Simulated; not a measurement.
# ZrPbO3 in I4/mcm, a phase reached by a soft mode: a soft mode frozen in, part 3 of 3

Wanted: the energy along a soft mode of ZrPbO3 in I4/mcm, a phase reached by a soft mode and the structure at the end.

DFT LDA, scalar-relativistic, plane waves, PAW; PAW set soft_1.

So far. Step 5 (Energy along the mode, all amplitudes (two of the runs …): The lowest of the steps tried is at 0.22 Å, 3.35 meV/atom below the parent; the bottom of the well need not coincide with a step. Step 7 (The new phase in its own primitive cell): The largest force component left is 0.39 meV/Å and the pressure is -0.002 GPa, within the tolerances set. The cell now holds 13.60 Å³/atom.

The structure was built from a prototype and need not be the compound's stable phase.

## 8. Modes of the new phase

A relaxed structure may still be a saddle point, so its zone-centre modes are computed. The response to a homogeneous field gives the Born charges and the dielectric tensor.

File input.yaml:

```yaml
crystal:
  lattice:
    - [4.9866361809, -2.886867273, 0.0]
    - [4.9866361809, 2.886867273, 0.0]
    - [-3.2374437189, 0.0, 4.7241637679]
  atoms:
    - { symbol: Pb, position: [0.7600287795, 0.2399712205, 0.75] }
    - { symbol: Pb, position: [0.2399712205, 0.7600287795, 0.25] }
    - { symbol: Zr, position: [0.0, 0.5, 0.5] }
    - { symbol: Zr, position: [0.5, 0.0, 0.0] }
    - { symbol: O, position: [0.3212419549, 0.226142705, 0.3213289013] }
    - { symbol: O, position: [0.6787580451, 0.773857295, 0.6786710987] }
    - { symbol: O, position: [0.8066607245, 0.1933392755, 0.25] }
    - { symbol: O, position: [0.1933392755, 0.8066607245, 0.75] }
    - { symbol: O, position: [0.773857295, 0.6787580451, 0.1786710987] }
    - { symbol: O, position: [0.226142705, 0.3212419549, 0.8213289013] }
kpoints:
  mp_grid: { grid: [6, 6, 6] }
hamiltonian:
  xc: lda
  pseudopotentials: { kind: paw, paw: { folder: soft_1 }, xc_functional: pbe }
scf:
  occupations: { method: fixed }
output:
  eigenvalues: true
phonons:
  method: dfpt
  dielectric: true
  rigid_motions: translations
```

On the command line:

```
$ dft run input.yaml --threads 4 --pin off --max-ram 16384MiB --backend cpu --events-out ev --progress --plain --runs-dir out
```

Numbers of over 12 decimals in the logs are rounded to 6 here.

The log of the run:

```text
[...]
Crystal: 10 atoms, lattice volume = 136.016 Å³
Basis set: ecut = 420 eV, 2693 PW (Γ), exchange–correlation on 80×80×80 points (8 copies of the dense FFT grid, shifted against one another)
Bands: 54, of which v1, the nominal top of the filled ones, is band 44 counted from 1 (43 counted from 0)
Symmetry: 4 space group operations
k-points: 112 of 216 (irreducible under 1 space group operation, time reversal used)
[...]
SCF iter   1: F=—  HF=-34707.235157 eV  |F-HF|=—  |Δ(HF+E_count)|=         —  Δρ=5.36e-2  dr2=6.32e0  ethr=3.10e-3  ⟨swp⟩=4.9  Hψ=19388  notcnv=0  defer=791
[...]
SCF iter  11: F=-34705.025812 eV  HF=-34705.025812 eV  |F-HF|=3.64e-11  |Δ(HF+E_count)|=  1.16e-10  Δρ=2.09e-7  dr2=5.70e-11  ethr=1.00e-12  ⟨swp⟩=15.1  Hψ=41375  notcnv=0
SCF 1 converged in 11 iterations: F = -34705.025812 eV  dr2 = 5.70e-11
[...]
NSCF: frozen V_eff on 3 k-points
[...]
Bands: 45, of which v1, the nominal top of the filled ones, is band 44 counted from 1 (43 counted from 0)
k-points: 63 of 216
[...]
Eigensolver: Dense (63 Hₖ)
SCF iter   1: F=—  HF=-34704.897107 eV  |F-HF|=—  |Δ(HF+E_count)|=         —  Δρ=5.38e-4  dr2=9.62e-5  ethr=1.00e-1
[...]
SCF iter   5: F=-34704.897151 eV  HF=-34704.897151 eV  |F-HF|=2.08e-8  |Δ(HF+E_count)|=   2.30e-8  Δρ=4.78e-6  dr2=2.54e-8  ethr=1.33e-10
SCF 1 converged in 5 iterations: F = -34704.897151 eV  dr2 = 2.54e-8
[...]
SCF converged after 11 iterations
Free energy (F): -34705.025812 eV
[...]
Internal energy: -34705.025812 eV  (E = F + TS)
E sigma→0 (E₀):  -34705.025812 eV
Fermi energy:    10.573446 eV
[...]
--- Band table (eV; the first three rows and the last of 112) ---
  k-point 0: bands = [... 40 lower, 9.6018, 9.6512, 9.6532, 9.8168, 13.6732, 13.6982, 13.8805, 16.2499, ... 6 higher]
  k-point 1: bands = [... 40 lower, 9.3546, 9.6116, 9.7521, 10.0001, 13.8987, 13.9305, 14.1267, 15.6945, ... 6 higher]
  k-point 2: bands = [... 40 lower, 9.1732, 9.5113, 9.5973, 9.9588, 14.0678, 14.2305, 14.6003, 14.9862, ... 6 higher]
  k-point 111: bands = [... 40 lower, 9.1607, 9.1607, 10.0292, 10.0292, 13.3988, 13.3988, 15.3792, 15.3792, ... 6 higher]
[...]
ASR residual: 1.047e-4 → 0.000e0 eV/Å²; symmetrization residual: 1.471e-5 eV/Å²
[...]
ε∞ (high-frequency dielectric tensor):
        6.553785     0.000000     0.073648
        0.000000     6.659219     0.000000
        0.073648     0.000000     6.703557
[...]
Born effective charges Z* (e; rows j = field, columns β = displacement):
    site 0:
         3.59281   -0.00000    0.35113
        -0.00000    3.61487    0.00000
         0.34900    0.00000    3.73825
    site 1:
         3.59281   -0.00000    0.35113
        -0.00000    3.61487    0.00000
         0.34900    0.00000    3.73825
    site 2:
         5.72692    0.13892    0.01642
         0.26563    6.15568    0.21435
         0.01910    0.04161    6.06659
    site 3:
         5.72692   -0.13892    0.01642
        -0.26563    6.15568   -0.21435
         0.01910   -0.04161    6.06659
    site 4:
        -2.73360    0.70403    0.34097
         0.76279   -3.55604   -0.80099
         0.36274   -0.83456   -3.32808
    site 5:
        -2.73360    0.70403    0.34097
         0.76279   -3.55604   -0.80099
         0.36274   -0.83456   -3.32808
    site 6:
        -3.85253   -0.00000   -1.04949
        -0.00000   -2.65846   -0.00000
        -1.09357   -0.00000   -3.14868
    site 7:
        -3.85253   -0.00000   -1.04949
        -0.00000   -2.65846   -0.00000
        -1.09357   -0.00000   -3.14868
    site 8:
        -2.73360   -0.70403    0.34097
        -0.76279   -3.55604    0.80099
         0.36274    0.83456   -3.32808
    site 9:
        -2.73360   -0.70403    0.34097
        -0.76279   -3.55604    0.80099
         0.36274    0.83456   -3.32808
  Z* charge neutrality: 2.288e-2 e pre-enforcement
[...]
optical modes at Γ without the LO–TO term, one row a degenerate level:
      ω (cm⁻¹)  modes    IR ((D/Å)²/amu)
        -79.17      1            37.8075
        -63.42      1             0.0000
         22.27      1            32.4106
         35.86      1             0.0000
         60.96      1             0.0000
         80.16      1            21.3280
        105.91      1             0.0000
[...]
optical modes at Γ + LO–TO along q̂ = [1.0000, 0.0000, 0.0000]:
      ω (cm⁻¹)  modes    IR ((D/Å)²/amu)
[...]
optical modes at Γ + LO–TO along q̂ = [0.0000, 1.0000, 0.0000]:
      ω (cm⁻¹)  modes    IR ((D/Å)²/amu)
[...]
optical modes at Γ + LO–TO along q̂ = [0.0000, 0.0000, 1.0000]:
      ω (cm⁻¹)  modes    IR ((D/Å)²/amu)
[...]
288.19      1             0.0000
        293.31      1             4.1157
        306.26      1             2.2995
        322.97      1             0.0000
        339.86      1             0.0000
        377.85      1            18.0396
        489.43      1            41.2095
        498.46      1            38.2390
        558.95      1             0.0000
        561.38      1             0.0000
        657.88      1           103.2035
        789.24      1             0.0000
```

Run time: 9.1 min. Hardware: 4 threads of Arm Neoverse V1, shared host; peak memory 3.4 GiB.

Numbers from this step:

| Property | Result |
| --- | --- |
| sum-rule residual before enforcement | 1.05e-4 eV/Å² |
| miss of the charge sum rule | 0.02288 e |
| estimated error of the dielectric tensor | 0.02353 |
| estimated error of the Born charges | 0.02924 e |
| point group | 2/m |
| highest optical mode at the zone centre (no LO-TO term) | 789.2 cm⁻¹ |
| lowest optical zone-centre mode | -79.17 cm⁻¹ |
| mean high-frequency dielectric constant | 6.639 |
| largest Born charge (third of the trace) | 5.983 e |
| top of the zone-centre spectrum with the field | 789.2 cm⁻¹ |

Without the LO-TO term. Patterns of degenerate modes are one choice out of their space. Modes at Γ, with each element's share of the kinetic energy (negative means imaginary):

| mode | frequency (cm⁻¹) | symmetry | Pb % | Zr % | O % |
| --- | --- | --- | --- | --- | --- |
| 1 | -79.2 | Bu | 29 | 7 | 64 |
| 2 | -63.4 | Bg | 37 | 0 | 63 |
| 3 | 0.0 | acoustic | 60 | 26 | 14 |
| 4 | 0.0 | acoustic | 60 | 26 | 14 |
| 5 | 0.0 | acoustic | 60 | 26 | 14 |
| 6 | 22.3 | Bu | 29 | 10 | 60 |
| 7 | 35.9 | Bg | 97 | 0 | 3 |
| 8 | 61.0 | Ag | 80 | 0 | 20 |
| 9 | 80.2 | Au | 33 | 18 | 48 |
| 10 | 105.9 | Bg | 63 | 0 | 37 |
| 11 | 128.7 | Ag | 20 | 0 | 80 |
| 12 | 164.2 | Bu | 11 | 52 | 37 |
| 13 | 167.7 | Au | 6 | 21 | 73 |
| 14 | 172.0 | Bu | 10 | 60 | 30 |
| 15 | 181.8 | Au | 0 | 35 | 64 |
| 16 | 193.6 | Bu | 0 | 19 | 81 |
| 17 | 265.8 | Ag | 0 | 0 | 100 |
| 18 | 271.5 | Au | 0 | 69 | 31 |
| 19 | 288.2 | Bg | 2 | 0 | 98 |
| 20 | 293.3 | Au | 1 | 85 | 14 |
| 21 | 297.1 | Bu | 0 | 92 | 7 |
| 22 | 306.3 | Au | 0 | 42 | 58 |
| 23 | 323.0 | Ag | 1 | 0 | 99 |
| 24 | 339.9 | Bg | 1 | 0 | 99 |
| 25 | 480.6 | Bu | 0 | 4 | 96 |
| 26 | 498.5 | Au | 0 | 3 | 97 |
| 27 | 515.3 | Bu | 0 | 3 | 97 |
| 28 | 559.0 | Ag | 0 | 0 | 100 |
| 29 | 561.4 | Bg | 0 | 0 | 100 |
| 30 | 789.2 | Bg | 0 | 0 | 100 |

Optical modes at the zone centre, without and with the macroscopic field of the longitudinal modes; each column is sorted by frequency, so a row need not hold one and the same mode. Modes with and without the field, by row:

| rank among optical modes | no field (cm⁻¹) | q along (1, 0, 0) (cm⁻¹) | q along (0, 1, 0) (cm⁻¹) | q along (0, 0, 1) (cm⁻¹) |
| --- | --- | --- | --- | --- |
| 1 | -79.2 | -63.4 | -79.2 | -78.9 |
| 2 | -63.4 | 15 | -63.4 | -63.4 |
| 3 | 22.3 | 35.9 | 22.3 | 35.9 |
| 4 | 35.9 | 61 | 35.9 | 61 |
| 5 | 61 | 80.2 | 61 | 80.2 |
| 6 | 80.2 | 102.9 | 105.9 | 105.9 |
| 7 | 105.9 | 105.9 | 112.1 | 108.1 |
| 8 | 128.7 | 128.7 | 128.7 | 128.7 |
| 9 | 164.2 | 166.2 | 164.2 | 167.7 |
| 10 | 167.7 | 167.7 | 168.6 | 168.6 |
| 11 | 172 | 181.8 | 172 | 178.3 |
| 12 | 181.8 | 193.5 | 193.6 | 181.8 |
| 13 | 193.6 | 265.8 | 265.8 | 265.8 |
| 14 | 265.8 | 271.5 | 270.6 | 271.5 |
| 15 | 271.5 | 288.2 | 283.1 | 280.5 |
| 16 | 288.2 | 293.3 | 288.2 | 288.2 |
| 17 | 293.3 | 296.9 | 297.1 | 293.3 |
| 18 | 297.1 | 306.3 | 303.2 | 306.3 |
| 19 | 306.3 | 323 | 323 | 323 |
| 20 | 323 | 329 | 339.9 | 339.9 |
| 21 | 339.9 | 339.9 | 378.4 | 377.9 |
| 22 | 480.6 | 498.5 | 480.6 | 489.4 |
| 23 | 498.5 | 506.5 | 515.3 | 498.5 |
| 24 | 515.3 | 559 | 559 | 559 |
| 25 | 559 | 561.4 | 561.4 | 561.4 |
| 26 | 561.4 | 642.2 | 654.6 | 657.9 |
| 27 | 789.2 | 789.2 | 789.2 | 789.2 |

Born charge (rows field, columns displacement) (e), principal values of the symmetric part by kind of site:

| atom | atoms with these values | low | middle | high | mean |
| --- | --- | --- | --- | --- | --- |
| Pb1 | 2 | 3.31 | 3.61 | 4.02 | 3.65 |
| Zr3 | 2 | 5.64 | 6.00 | 6.30 | 5.98 |
| O5 | 4 | -4.60 | -2.73 | -2.28 | -3.21 |
| O7 | 2 | -4.63 | -2.66 | -2.37 | -3.22 |

In full for O5:

```
-2.73  0.70  0.34
 0.76 -3.56 -0.80
 0.36 -0.83 -3.33
```

High-frequency dielectric tensor:

```
6.55 0.00 0.07
0.00 6.66 0.00
0.07 0.00 6.70
```

Transverse modes; imaginary modes are left out. Infrared lines, with heights relative to the strongest:

| position (cm⁻¹) | label | relative intensity |
| --- | --- | --- |
| 22 | Bu | 61 |
| 36 | Bg | 0.0 |
| 61 | Ag | 0.0 |
| 80 | Au | 40 |
| 106 | Bg | 0.0 |
| 129 | Ag | 0.0 |
| 164 | Bu | 35 |
| 168 | Au | 6.5 |
| 172 | Bu | 56 |
| 182 | Au | 100 |
| 194 | Bu | 54 |
| 266 | Ag | 0.0 |
| 272 | Au | 0.6 |
| 288 | Bg | 0.0 |
| 293 | Au | 7.8 |
| 297 | Bu | 14 |
| 306 | Au | 4.4 |
| 323 | Ag | 0.0 |
| 340 | Bg | 0.0 |
| 481 | Bu | 78 |
| 498 | Au | 72 |
| 515 | Bu | 74 |
| 559 | Ag | 0.0 |
| 561 | Bg | 0.0 |
| 789 | Bg | 0.0 |

Before it was imposed, the acoustic sum rule was missed by 1.0e-4 eV/Å² and the charge sum rule by 0.023 e. Small misses are needed for a sound result but don't prove that mesh and cutoff are converged. The lowest optical mode is imaginary, 79.2i cm⁻¹, so the energy falls along it.

## 9. Outcome

* unstable mode of the parent: q = (0, 0, 0), 101i cm⁻¹
* depth at the lowest point sampled: 3.35 meV/atom
* largest atomic shift at that point: 0.22 Å
* space group reached (within 0.01 Å): C2/c
* energy gained over the parent (first relaxation, on the mesh of the frozen mode): 6.56 meV/atom
* volume per atom, phase reached: 13.6 Å³
* gap on the k-mesh, phase reached: 2.40 eV
* lowest optical zone-centre mode, phase reached: -79.2 cm⁻¹
* highest optical mode at the zone centre (no LO-TO term), phase reached: 789 cm⁻¹

What this shows: Along this mode the structure falls into C2/c, 6.56 meV/atom below the parent. At the parent's cell the well is 3.352 meV/atom deep on the steps tried, with its lowest point at a shift of 0.22 Å. Relaxing atoms and cell changes the gain by +3.21 meV/atom against the lowest step (energies at zero smearing). The new phase still has an imaginary mode at the zone centre of its cell, so it is a saddle point on the way to a lower structure. Of the 2 patterns followed to their end from this parent, this one ends 3.25 meV/atom above the lowest, Imma. Each path keeps the symmetry of its pattern, so a lower phase may lie along a pattern not tried. Spin-orbit coupling is left out, which can matter for the heavy elements here. The PAW files were made for PBE and serve the other functionals too. The starting cell was built on a prototype and not taken from a measurement, so the phase need not exist.

[Logs are printed without paths, hosts, clocks, repeated set-up lines and the standing remarks that a program may print on its own settings, such as how far it seeks lower states.]

[Hosts, paths, dates, database ids (printed as entryN), source tags and the programs' standing remarks are cut or masked in the printed files.]
